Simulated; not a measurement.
# Mo wire along [111], 5 atoms a period: bands by functional and under strain, part 2 of 3

What gap, if any, does the Mo wire along [111], 5 atoms a period have, and how does it change with the functional and under strain?

DFT PBE, plane waves, PAW; relaxation of a wire's period (the session's first sound run).

So far. Step 2 (The relaxed wire): The cell's length comes to 2.636 Å with spin left out.

### Step 3. The wire at its relaxed period

This step: DFT PBE, plane waves, PAW; channels and complex bands of a perfect wire.

At the relaxed period the Bloch states of the perfect wire are found at each energy: those that move forward count the open channels, and those that decay describe how a disturbance dies away inside the wire itself. An energy step of 0.035 eV is under the 0.039 eV that the program asks for its thermal average at 300 K.

Input file input.yaml:

```yaml
crystal:
  lattice:
    - [11.269, 0.0, 0.0]
    - [0.0, 10.67, 0.0]
    - [0.0, 0.0, 2.6358980604]
  atoms:
    - { symbol: Mo, position: [0.539030873, 0.427819293, 2.738e-05] }
    - { symbol: Mo, position: [0.428188647, 0.627220111, 0.3469021] }
    - { symbol: Mo, position: [0.748575992, 0.438357501, 0.366358226] }
    - { symbol: Mo, position: [0.329671401, 0.441724477, 0.633908556] }
    - { symbol: Mo, position: [0.652797756, 0.625376913, 0.652803739] }
kpoints:
  mp_grid: { grid: [1, 1, 31] }
  band_path: { path: ["Γ", Z], npoints: 50 }
scf:
  occupations: { method: fermi_dirac, width: 0.05 }
hamiltonian:
  xc: pbe
output:
  transmission:
    e_range: [-2, 2]
    de: 0.035
    kmesh: [1, 1]
    reduced_basis: true
    leads: [[0, 0]]
  dos: { e_range: [-5, 4] }
  write_potential: true
  write_density: true
  volumetric_format: npy
  elf: true
```

On the command line:

```bash
$ dft run input.yaml --threads 8 --pin off --max-ram 16384MiB --backend cpu --events-out ev --progress --plain --runs-dir out
```

Numbers of over 12 decimals in the logs are rounded to 6 here.

Output:

```text
[...]
Crystal: 5 atoms, lattice volume = 316.941 Å³
Basis set: ecut = 420 eV, 6207 PW (Γ)
Bands: 42, of which v1, the nominal top of the filled ones, is band 35 counted from 1 (34 counted from 0)
Symmetry: 1 space group operations
[...]
k-points: 16 of 31 (time reversal used)
[...]
SCF iter   1: F=—  HF=-24770.539894 eV  |F-HF|=—  |Δ(HF+E_count)|=         —  Δρ=9.95e-3  dr2=1.37e0  ethr=1.77e-3  ⟨swp⟩=8.6  Hψ=3186  notcnv=0
[...]
SCF iter   9: F=-24770.472606 eV  HF=-24770.472606 eV  |F-HF|=5.22e-9  |Δ(HF+E_count)|=   9.51e-8  Δρ=3.09e-6  dr2=5.83e-8  ethr=1.43e-10  ⟨swp⟩=7.1  Hψ=1920  notcnv=0
SCF 1 converged in 9 iterations: F = -24770.472606 eV  dr2 = 5.83e-8
[...]
NSCF: frozen V_eff on 51 k-points
transmission: 4 of 24 steps passed
transmission: 8 of 24 steps passed
[...]
transmission: 24 of 24 steps passed
WARN: The output density's exchange-correlation potential varies sharply where the density is thin. Do not read a vacuum level from v_tot or v_xc, or from such a field of the output density. On a cell that repeats whose density bears no net charge and no dipole along the vacuum's axis use v_es (v_loc + v_h of the components); under efield.dipole_correction with no amplitude use v_es + v_field, which holds any externa [...]
SCF converged after 9 iterations
Free energy (F): -24770.472606 eV
[...]
Internal energy: -24770.431604 eV  (E = F + TS)
E sigma→0 (E₀):  -24770.452105 eV
Entropy (-TS):   -0.041001 eV (-8.200 meV/atom)
Fermi energy:    2.164376 eV
[...]
--- Band table (eV; the first three rows and the last of 16) ---
  k-point 0: bands = [... 31 lower, 1.1080, 1.4565, 1.6266, 2.0011, 2.5605, 2.7063, 3.0833, 3.2919, ... 3 higher]
  k-point 1: bands = [... 31 lower, 1.0830, 1.4420, 1.6273, 1.9864, 2.5241, 2.6984, 2.9920, 3.2774, ... 3 higher]
  k-point 2: bands = [... 31 lower, 1.0185, 1.3787, 1.6470, 1.9376, 2.4417, 2.6062, 2.8430, 3.1713, ... 3 higher]
  k-point 15: bands = [... 31 lower, 1.8792, 2.0425, 2.5325, 2.7101, 3.2290, 3.3669, 3.7785, 4.0405, ... 3 higher]
--- Transmission ---
  basis      : 1047 plane waves across, 4 finite elements along
  points     : 1, standing for a mesh of 1 x 1
  filling    : by the input's occupations and mesh, since the crystals that have channels conduct as metals do. If one of these is a semiconductor, that mesh has misplaced its level
  energies   : 115 from -2.000000 to 1.990000 eV about the Fermi level, 0.035000 eV apart; the leads are filled to 0.000000 eV, and channels, transmission and decay are at -0.005000 eV
  crystal 0  : Mo5, at the sites [0, 0], period 2.6359 Å: whole cells are its period
    offset         : up to 0.0000 Å between an atom of the period and one for which it stands
    filled         : 1.5 meV under the level at which it is neutral
    channels       : 6.000000e0 a spin
    conductance    : 3.8759e14 S/m² at 300 K; may be off by some 0.0 % by where its bands' edges are placed, 0.0 % from the distance to neutral
```

Wall time 2.5 min (8 threads of Intel Xeon Platinum 8259CL at 2.50GHz (Skylake/Cascade Lake), shared host); peak memory 3.7 GiB.

Numbers from this step:

```
energy at zero smearing                                  : -24770.4521 eV
channels at the energy nearest the Fermi level, one spin : 6
conductance of the lead as this run defines it           : 6.015 G₀
band gap                                                 : 0 eV
```

Table of open channels of the lead, one spin by energy, zero at the Fermi level:

| energy (eV) | open channels of the lead, one spin |
| --- | --- |
| -2.00 | 5 |
| -1.90 | 2 |
| -1.79 | 5 |
| -1.69 | 6 |
| -1.58 | 5 |
| -1.48 | 3 |
| -1.37 | 1 |
| -1.23 | 5 |
| -1.12 | 3 |
| -1.02 | 4 |
| -0.92 | 4 |
| -0.81 | 4 |
| -0.70 | 3 |
| -0.60 | 2 |
| -0.49 | 7 |
| -0.39 | 9 |
| -0.28 | 9 |
| -0.18 | 8 |
| -0.07 | 6 |
| -0.01 | 6 |
| 0.07 | 6 |
| 0.17 | 6 |
| 0.28 | 8 |
| 0.38 | 8 |
| 0.48 | 6 |
| 0.59 | 6 |
| 0.69 | 6 |
| 0.80 | 8 |
| 0.91 | 8 |
| 1.01 | 7 |
| 1.11 | 8 |
| 1.22 | 8 |
| 1.36 | 8 |
| 1.47 | 7 |
| 1.57 | 8 |
| 1.68 | 7 |
| 1.78 | 7 |
| 1.89 | 9 |
| 1.99 | 8 |

The slowest values at each energy, most degenerate partners merged, listed up to 1.5 1/Å. Im kz of the slowest decaying states against energy, zero at the Fermi level:

| energy (eV) | decay 1 (Å⁻¹) | decay 2 (Å⁻¹) | decay 3 (Å⁻¹) | decay 4 (Å⁻¹) |
| --- | --- | --- | --- | --- |
| -2.000 | 0.0919 | 0.191 | 0.193 | 0.219 |
| -1.790 | 0.113 | 0.179 | 0.223 | 0.267 |
| -1.615 | 0.0739 | 0.159 | 0.184 | 0.227 |
| -1.405 | 0.0784 | 0.0889 | 0.100 | 0.119 |
| -1.195 | 0.0394 | 0.106 | 0.128 | 0.194 |
| -0.985 | 0.0887 | 0.120 | 0.128 | 0.169 |
| -0.810 | 0.0668 | 0.0846 | 0.125 | 0.173 |
| -0.600 | 0.0148 | 0.0731 | 0.113 | 0.115 |
| -0.390 | 0.0402 | 0.199 | 0.230 | 0.304 |
| -0.215 | 0.0950 | 0.0995 | 0.258 | 0.259 |
| -0.005 | 0.0710 | 0.176 | 0.250 | 0.275 |
| 0.205 | 0.185 | 0.244 | 0.254 | 0.272 |
| 0.415 | 0.0511 | 0.0622 | 0.0871 | 0.193 |
| 0.590 | 0.107 | 0.118 | 0.124 | 0.249 |
| 0.800 | 0.185 | 0.210 | 0.225 | 0.257 |
| 1.010 | 0.0627 | 0.123 | 0.194 | 0.200 |
| 1.185 | 0.0666 | 0.0882 | 0.142 | 0.198 |
| 1.395 | 0.0652 | 0.168 | 0.178 | 0.190 |
| 1.605 | 0.135 | 0.180 | 0.201 | 0.208 |
| 1.815 | 0.140 | 0.162 | 0.181 | 0.275 |

Electronic bands along the path, in eV, zero at the Fermi level:

| point | band 32 | band 33 | band 34 | band 35 | band 36 | band 37 | band 38 | band 39 |
| --- | --- | --- | --- | --- | --- | --- | --- | --- |
| Γ | -1.06 | -0.71 | -0.54 | -0.16 | 0.40 | 0.54 | 0.92 | 1.13 |
| halfway | -0.92 | -0.83 | -0.53 | -0.41 | -0.31 | -0.16 | 0.48 | 0.64 |
| Z | -0.28 | -0.12 | 0.38 | 0.55 | 1.07 | 1.20 | 1.62 | 1.89 |

Electrostatic potential energy in the ca plane at fractional y = 0.428, with atoms of Mo within 0.2 Å of it. With pseudopotentials it is smooth inside the atoms' cores, unlike the true potential.

Values in eV, 24 rows by 14 columns, each cell a mean:
```
  6   6   6   6   6   6   6   6   6   6   6   6   6   6
  6   5   5   5   5   5   5   5   5   5   6   6   6   6
  4   4   3   3   2   2   2   3   3   4   5   5   5   5
  2   0  -3  -6  -9 -10  -9  -6  -3   0   2   3   3   3
 -4 -12 -25 -37 -46 -49 -47 -39 -27 -15  -6  -1   0  -1
-12 -29 -50 -68 -77 -78 -78 -71 -55 -35 -16  -5  -2  -4
-10 -24 -43 -60 -70 -73 -72 -64 -48 -29 -12  -4  -1  -3
 -2  -7 -14 -23 -30 -33 -31 -25 -16  -8  -2   0   1   0
 -9  -8  -7  -5  -4  -3  -1   0   0   0  -1  -3  -5  -8
-49 -46 -38 -26 -13  -5  -1   0  -1  -5 -13 -26 -38 -47
-78 -77 -70 -54 -33 -14  -5  -3  -5 -14 -33 -53 -70 -77
-75 -72 -64 -48 -28 -12  -4  -2  -4 -12 -28 -48 -64 -72
-35 -33 -26 -17  -8  -2   0   1   0  -3  -8 -17 -26 -33
 -4  -3  -1   0   0  -1  -2  -4  -6  -7  -7  -6  -5  -4
 -4   0   1  -1  -5 -13 -25 -37 -44 -46 -42 -34 -22 -11
-11  -4  -2  -5 -15 -33 -53 -69 -77 -77 -76 -66 -48 -28
-10  -3  -2  -4 -13 -29 -48 -64 -72 -73 -71 -61 -44 -25
 -2   1   1   0  -3  -9 -18 -27 -33 -35 -32 -25 -16  -7
  3   4   4   4   3   1   0  -2  -3  -4  -3  -2   0   1
  5   5   5   5   5   5   4   4   4   3   4   4   4   5
  6   6   6   6   6   6   6   5   5   5   5   5   5   6
  6   6   6   6   6   6   6   6   6   6   6   6   6   6
  6   6   6   6   6   6   6   6   6   6   6   6   6   6
  6   6   6   6   6   6   6   6   6   6   6   6   6   6
```
Columns run along c (2.6 Å; values clipped at the 3rd and 97th percentile), rows up along a (11.3 Å). Atoms in or near the plane, at fractional coordinates: Mo at (0.00, 0.54), Mo at (0.37, 0.75), Mo at (0.63, 0.33).

ELF in the ca plane at fractional y = 0.428, with atoms of Mo within 0.2 Å of it. It is the smooth field of the valence electrons, not physical close to the nuclei.

Ten even steps from '_' (0.01) to '@' (0.73), each cell a mean:
```
..____________..............
::....____......::--======--
--....____....::::--==++++==
--......::------------++**++
--==++##%%@@@@%%##++--==++==
==##@@@@##**##@@@@%%++--====
--++%%@@@@%%%%@@@@##==--==--
==--==**####**++==----======
====================--------
%%%%%%**==--==++==----++##%%
++##@@@@##==------==##@@@@##
##%%@@@@**==--==----**@@@@%%
##**++--::--==++++==--++**##
==------------==============
--======----++####%%%%##++==
----==--++%%@@@@####%%@@@@**
==========##@@@@%%%%%%@@@@**
--==++==--==++##%%%%##++==--
--++**++==--::::::::........
--==++++==--::::....____....
::--------::::......____....
____........________________
____________________________
____________________________
```
Columns run along c (2.6 Å), rows up along a (11.3 Å). Atoms in or near the plane, at fractional coordinates: Mo at (0.00, 0.54), Mo at (0.37, 0.75), Mo at (0.63, 0.33).

Valence density in the ca plane at fractional y = 0.428, with atoms of Mo within 0.2 Å of it. It is the smooth field of the valence electrons, not physical close to the nuclei.

Ten even steps from '0' (0.0 e/Å³) to '9' (6.4 e/Å³), each cell a mean:
```
00000000000000
00000000000000
00000000000000
00000000000000
01134553210000
12589998631000
02478987521000
00122322100000
11000000000000
55321000001234
99852100012589
99742100012479
33210000000123
00000000001000
00000123444321
10001358999752
10001257998742
00000012332110
00000000000000
00000000000000
00000000000000
00000000000000
00000000000000
00000000000000
```
Columns run along c (2.6 Å), rows up along a (11.3 Å). Atoms in or near the plane, at fractional coordinates: Mo at (0.00, 0.54), Mo at (0.37, 0.75), Mo at (0.63, 0.33).

By hand: the program gives 3.8759 × 10^14 S/m² over the cell's cross-section of 120.24 Å² = 1.202 × 10^-18 m², so one cell conducts 4.660 × 10^-4 S. Divided by G0 = 2e²/h = 7.748 × 10^-5 S this is 6.01 G0, a resistance of 2.15 kΩ.

At the computed energy nearest the Fermi level there are 6 channels a spin, and the thermal average gives 6.01 G₀.

### Step 4. Levels at the same atoms, level LDA, cutoff 420 eV

This step: DFT LDA, plane waves, PAW; bands of a perfect wire at the PBE geometry.

The atoms stay at the PBE geometry and the functional changes. At fixed atoms LDA and the gradient-corrected functionals usually give like bands; this run checks that. Against the first PBE run of this kind, the mesh along the wire has 23 points against 31.

input.yaml, the sections that differ from step 3:

```yaml
kpoints:
  mp_grid: { grid: [1, 1, 23] }
  band_path: { path: ["Γ", Z], npoints: 50 }
hamiltonian:
  xc: lda
# crystal, scf: as in step 3
# output: removed
```

Output:

```text
[...]
Crystal: 5 atoms, lattice volume = 316.941 Å³
Basis set: ecut = 420 eV, 6207 PW (Γ)
Bands: 42, of which v1, the nominal top of the filled ones, is band 35 counted from 1 (34 counted from 0)
Symmetry: 1 space group operations
[...]
k-points: 12 of 23 (time reversal used)
[...]
SCF iter   1: F=—  HF=-24203.441027 eV  |F-HF|=—  |Δ(HF+E_count)|=         —  Δρ=1.05e-2  dr2=1.41e0  ethr=1.77e-3  ⟨swp⟩=8.7  Hψ=2412  notcnv=0
[...]
SCF iter   9: F=-24203.358818 eV  HF=-24203.358818 eV  |F-HF|=1.05e-8  |Δ(HF+E_count)|=   2.63e-8  Δρ=2.07e-6  dr2=3.10e-8  ethr=1.43e-10  ⟨swp⟩=6.2  Hψ=1296  notcnv=0
SCF 1 converged in 9 iterations: F = -24203.358818 eV  dr2 = 3.10e-8
[...]
SCF converged after 9 iterations
Free energy (F): -24203.358818 eV
[...]
Internal energy: -24203.318610 eV  (E = F + TS)
E sigma→0 (E₀):  -24203.338714 eV
Entropy (-TS):   -0.040208 eV (-8.042 meV/atom)
Fermi energy:    1.872370 eV
[...]
--- Band table (eV; the first three rows and the last of 12) ---
  k-point 0: bands = [... 31 lower, 0.8133, 1.1567, 1.3315, 1.7048, 2.2624, 2.4033, 2.7824, 2.9957, ... 3 higher]
  k-point 1: bands = [... 31 lower, 0.7688, 1.1276, 1.3360, 1.6765, 2.2009, 2.3801, 2.6363, 2.9537, ... 3 higher]
  k-point 2: bands = [... 31 lower, 0.6689, 1.0053, 1.3798, 1.5817, 2.0789, 2.1470, 2.4705, 2.7332, ... 3 higher]
  k-point 11: bands = [... 31 lower, 1.5733, 1.7430, 2.2255, 2.4115, 2.9209, 3.0637, 3.4706, 3.7387, ... 3 higher]
```

The job ended after 6 s (8 threads; peak memory 1.1 GiB; 44 s of CPU time).

This step gave:

```yaml
energy_at_zero_smearing: -24203.3387 eV
```

Electronic bands along the path, in eV, zero at the Fermi level:

| point | band 32 | band 33 | band 34 | band 35 | band 36 | band 37 | band 38 | band 39 |
| --- | --- | --- | --- | --- | --- | --- | --- | --- |
| Γ | -1.06 | -0.72 | -0.54 | -0.17 | 0.39 | 0.53 | 0.91 | 1.12 |
| halfway | -0.93 | -0.83 | -0.52 | -0.41 | -0.31 | -0.16 | 0.47 | 0.63 |
| Z | -0.28 | -0.12 | 0.38 | 0.55 | 1.05 | 1.19 | 1.62 | 1.89 |

Bands cross the Fermi level, as under PBE at the relaxed period.

### Step 5. Levels at the same atoms, level PBEsol, cutoff 420 eV

This step: DFT PBEsol, plane waves, PAW; bands of a perfect wire at the PBE geometry.

The atoms stay at the PBE geometry and the functional changes. At fixed atoms LDA and the gradient-corrected functionals usually give like bands; this run checks that. Against the first PBE run of this kind, the mesh along the wire has 23 points against 31.

input.yaml, as its differences from that of step 4:

```diff
@@ -17,2 +17,2 @@
 hamiltonian:
-  xc: lda
+  xc: pbesol
```

Output:

```text
[...]
Crystal: 5 atoms, lattice volume = 316.941 Å³
Basis set: ecut = 420 eV, 6207 PW (Γ)
Bands: 42, of which v1, the nominal top of the filled ones, is band 35 counted from 1 (34 counted from 0)
Symmetry: 1 space group operations
[...]
k-points: 12 of 23 (time reversal used)
[...]
--- Band table (eV; the first three rows and the last of 12) ---
  k-point 0: bands = [... 31 lower, 1.0050, 1.3507, 1.5241, 1.9001, 2.4619, 2.6060, 2.9880, 3.1948, ... 3 higher]
  k-point 1: bands = [... 31 lower, 0.9602, 1.3208, 1.5290, 1.8715, 2.3993, 2.5812, 2.8392, 3.1564, ... 3 higher]
  k-point 2: bands = [... 31 lower, 0.8600, 1.1971, 1.5732, 1.7752, 2.2760, 2.3416, 2.6738, 2.9368, ... 3 higher]
  k-point 11: bands = [... 31 lower, 1.7678, 1.9396, 2.4163, 2.6019, 3.1240, 3.2538, 3.6726, 3.9420, ... 3 higher]
[key lines of the parts left out:]
SCF converged after 9 iterations
Free energy (F): -24476.741191 eV
Fermi energy:    2.064426 eV
```

Elapsed: 6.6 s, on 8 threads; peak memory 1.1 GiB; 48 s of CPU time.

Bands cross the Fermi level, as under PBE at the relaxed period.

### Step 6. Another level of theory, level r2SCAN, cutoff 500 eV

This step: DFT r2SCAN, plane waves, PAW; bands of a perfect wire at the PBE geometry.

The atoms stay at the PBE geometry and the functional changes. r2SCAN also reads the kinetic-energy density; it often gives larger moments and wider gaps than PBE, at a higher cost. Against the first PBE run of this kind, the cutoff is 500 eV against 420 and the mesh along the wire has 23 points against 31.

input.yaml, as its differences from that of step 5:

```diff
@@ -17,2 +17,2 @@
 hamiltonian:
-  xc: pbesol
+  xc: r2scan
```

Output:

```text
[...]
Crystal: 5 atoms, lattice volume = 316.941 Å³
Basis set: ecut = 500 eV, 8051 PW (Γ), exchange–correlation on 360×320×80 points (64 copies of the dense FFT grid, shifted against one another)
Bands: 42, of which v1, the nominal top of the filled ones, is band 35 counted from 1 (34 counted from 0)
Symmetry: 1 space group operations
[...]
k-points: 12 of 23 (time reversal used)
[...]
--- Band table (eV; the first three rows and the last of 12) ---
  k-point 0: bands = [... 31 lower, 1.0328, 1.4000, 1.5802, 1.9720, 2.5628, 2.7511, 3.1220, 3.3672, ... 3 higher]
  k-point 1: bands = [... 31 lower, 0.9872, 1.3685, 1.5857, 1.9424, 2.5011, 2.7243, 2.9752, 3.3303, ... 3 higher]
  k-point 2: bands = [... 31 lower, 0.8835, 1.2379, 1.6307, 1.8424, 2.3788, 2.4643, 2.8144, 3.1225, ... 3 higher]
  k-point 11: bands = [... 31 lower, 1.8553, 2.0377, 2.5155, 2.7245, 3.3290, 3.4019, 3.8845, 4.1455, ... 3 higher]
[key lines of the parts left out:]
SCF converged after 10 iterations
Free energy (F): -24827.626368 eV
Fermi energy:    2.151454 eV
```

It took 14 s on 8 threads; peak memory 1.7 GiB; 1.8 min of CPU time.

Bands cross the Fermi level, as under PBE at the relaxed period.

[end of part 2 of 3]

[Logs are printed without paths, hosts, clocks, repeated set-up lines and the standing remarks that a program may print on its own settings, such as how far it seeks lower states.]

[Hosts, paths, dates, database ids (printed as entryN), source tags and the programs' standing remarks are cut or masked in the printed files.]
